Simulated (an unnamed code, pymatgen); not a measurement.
**What cell gives these lines?**

A single-phase powder gives the lines below with neutrons of λ = 1.622 Å. It contains Ni, Mg and N. Its calculated density is 2.52 g/cm³.

The pattern is calculated, not measured: kinematic powder neutron diffraction, constant wavelength, bound coherent scattering lengths of natural elements, Lorentz factor 1/(sin² θ cos θ), nuclear scattering alone (pymatgen; no thermal factor). Listed are lines of intensity 1 or more between 5° and 130°.

2θ in degrees (relative intensity): 20.412 (9.4), 29.024 (49), 35.745 (25), 41.511 (80), 46.683 (8.1), 51.447 (35), 60.155 (86), 64.223 (6.1), 68.157 (23), 71.984 (24), 75.730 (42), 79.415 (3.7), 83.056 (36), 90.268 (26), 93.869 (6.4), 97.485 (24), 101.132 (18), 104.824 (98), 108.581 (6.0), 112.423 (16), 120.466 (100), 124.738 (4.0), 129.243 (51)

Q: What are the crystal system, the lattice parameters and the possible space groups?

Take 1/d² = (2 sin θ/λ)² for each line. The values are whole multiples N of one number, 0.047735 Å⁻², so the metric is cubic with N = h² + k² + l².

```
 2θ (°)  1/d² (Å⁻²)   N       hkl  a = d√N (Å)
 20.412     0.04773   1       100       4.5771
 29.024     0.09547   2       110       4.5770
 35.745     0.14320   3       111       4.5770
 41.511     0.19094   4       200       4.5770
 46.683     0.23868   5       210       4.5770
 51.447     0.28641   6       211       4.5770
 60.155     0.38188   8       220       4.5770
 64.223     0.42961   9  221, 300       4.5770
 68.157     0.47736  10       310       4.5770
 71.984     0.52508  11       311       4.5770
 75.730     0.57282  12       222       4.5770
 79.415     0.62056  13       320       4.5770
 83.056     0.66829  14       321       4.5770
 90.268     0.76376  16       400       4.5770
 93.869     0.81150  17  410, 322       4.5770
 97.485     0.85923  18  411, 330       4.5770
101.132     0.90697  19       331       4.5770
104.824     0.95470  20       420       4.5770
108.581     1.00243  21       421       4.5770
112.423     1.05017  22       332       4.5770
120.466     1.14564  24       422       4.5770
124.738     1.19338  25  430, 500       4.5770
129.243     1.24111  26  431, 510       4.5770
```

Cell: a = 4.5770 Å; volume 95.9 Å³.

In the true structure no condition holds for general hkl: the lattice is primitive. The space group sets no further condition on zones or rows. Absences alone leave P23, Pm-3, P432, P-43m and Pm-3m; intensities must choose among them.

The cell's mass is ρV/1.6605 = 146 u, which 1 × Mg3NiN (145.62 u each) matches.

The structure behind the pattern is Mg3NiN in Pm-3m (no. 221):

```csv
site,atom,x,y,z
1b,Ni,1/2,1/2,1/2
3c,Mg,1/2,1/2,0
1a,N,0,0,0
```

A made-up structure: cell and coordinates come from a PBEsol relaxation of a made-up starting structure.

Wall times of the underlying runs (Mg3NiN), all on 4 threads of AMD EPYC 9B45 (Zen 5), shared host:

| program | run | level | atoms | k-mesh | cutoff | wall time |
| --- | --- | --- | --- | --- | --- | --- |
| pymatgen | neutron powder pattern | – | – | – | – | 0.96 s |
| unnamed code | cell relaxation | PBEsol, spin-polarised | 5 | 6×6×6 | 420 eV | 4.4 s |

[Logs are printed without paths, hosts, clocks, repeated set-up lines and the standing remarks that a program may print on its own settings, such as how far it seeks lower states.]

[A formula made up here can match a known compound.]
